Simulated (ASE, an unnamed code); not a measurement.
**What do other settings change for random fluorite-type alloy of CaF2 and CdF2 (96 atoms)?**

The cell holds 96 atoms: 20 Ca, 64 F and 12 Cd. Its edges and angles: a = 10.871 Å, b = 10.871 Å, c = 10.871 Å, α = 90.0°, β = 90.0°, γ = 90.0°. It derives from CaF2 (fluorite-type) and CdF2, repeated 2×2×2. Fluorite-type CaF2, 2 x 2 x 2 conventional cells, 12 of 32 Ca sites given to Cd at random (x = 0.375), lattice by Vegard's rule (a = 5.436 Å); every coordinate displaced by a Gaussian of 0.09 Å.

Geometry: as in the input.

Reference run: Kohn-Sham DFT, PBE, PAW (set soft_2), plane waves (unnamed code), cutoff 420 eV, Γ point, fixed occupations.

* r.m.s. force component: 0.8004 eV/Å
* pressure: 6.18 GPa
* gap (highest filled to lowest empty level): 3.805 eV
* SCF cycles: 9
* time: 15 s on 8 threads of Arm Neoverse V2, shared host

Variants, in no order:
A. own harder PAW set (1050 eV)
B. cutoff 500 eV
C. functional HSE06

Q: Order the variants from the smallest to the largest r.m.s. change of the forces.

B, A, C.

| variant | Δ force, r.m.s. (meV/Å) | share of r.m.s. force (%) |
| --- | --- | --- |
| B. cutoff 500 eV | 0.437 | 0.0546 |
| A. own harder PAW set (1050 eV) | 2.06 | 0.258 |
| C. functional HSE06 | 47.5 | 5.94 |

[Hosts, paths, dates, database ids (printed as entryN), source tags and the programs' standing remarks are cut or masked in the printed files.]
